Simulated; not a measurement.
Records of electronic-structure calculations.

```
Rh(100) / 5.25 Å vacuum / Rh(100): current against voltage
1.0
     2.68920    0.00000    0.00000
     0.00000    2.68920    0.00000
     0.00000    0.00000   64.88720
Rh
26
Direct
  0.00000 0.00000 0.10788
  0.50000 0.50000 0.13718
  0.00000 0.00000 0.16649
  0.50000 0.50000 0.19580
  0.00000 0.00000 0.22510
  0.50000 0.50000 0.25441
  0.00000 0.00000 0.28371
  0.50000 0.50000 0.31302
  0.00000 0.00000 0.34232
  0.50000 0.50000 0.37163
  0.00000 0.00000 0.40093
  0.50000 0.50000 0.43024
  0.00000 0.00000 0.45955
  0.00000 0.00000 0.54045
  0.50000 0.50000 0.56976
  0.00000 0.00000 0.59907
  0.50000 0.50000 0.62837
  0.00000 0.00000 0.65768
  0.50000 0.50000 0.68698
  0.00000 0.00000 0.71629
  0.50000 0.50000 0.74559
  0.00000 0.00000 0.77490
  0.50000 0.50000 0.80420
  0.00000 0.00000 0.83351
  0.50000 0.50000 0.86282
  0.00000 0.00000 0.89212
# method: plane-wave DFT, PBE, PAW files; density and current solved under bias between two reservoirs (Landauer), atoms on ideal sites; PAW set soft_1 (and 1 further level or step)
# program: unnamed code
# settings of one run: cutoff 420 eV, 7×7×1 k-mesh, Fermi-Dirac occupations, smearing width 0.1 eV, left face Rh(100), right face Rh(100), gap 5.25 A, plane to plane, PAW set soft 1
# cost: 2 runs, 43 min in all on 4 threads of Arm Neoverse V1, shared host (the runs of this entry)
# notes: The program’s warnings: xc potential rough in thin density. On every other k-point the current differs by up to 3.4 % (at 1 V), a sign, though no proof, that the mesh serves.
# conductance at 0 V: 9.1e13 S/m²
# current density at 0.3 V: 2.34e13 A/m²
# current density at 0.6 V: 4.51e13 A/m²
# current density at 1 V: 7.02e13 A/m²
# current density at 1.5 V: 9.63e13 A/m²
# current density at 2 V: 1.16e14 A/m²
# voltage drop at 2 V: 1.95 V
```

[Logs are printed without paths, hosts, clocks, repeated set-up lines and the standing remarks that a program may print on its own settings, such as how far it seeks lower states.]

[Hosts, paths, dates, database ids (printed as entryN), source tags and the programs' standing remarks are cut or masked in the printed files.]
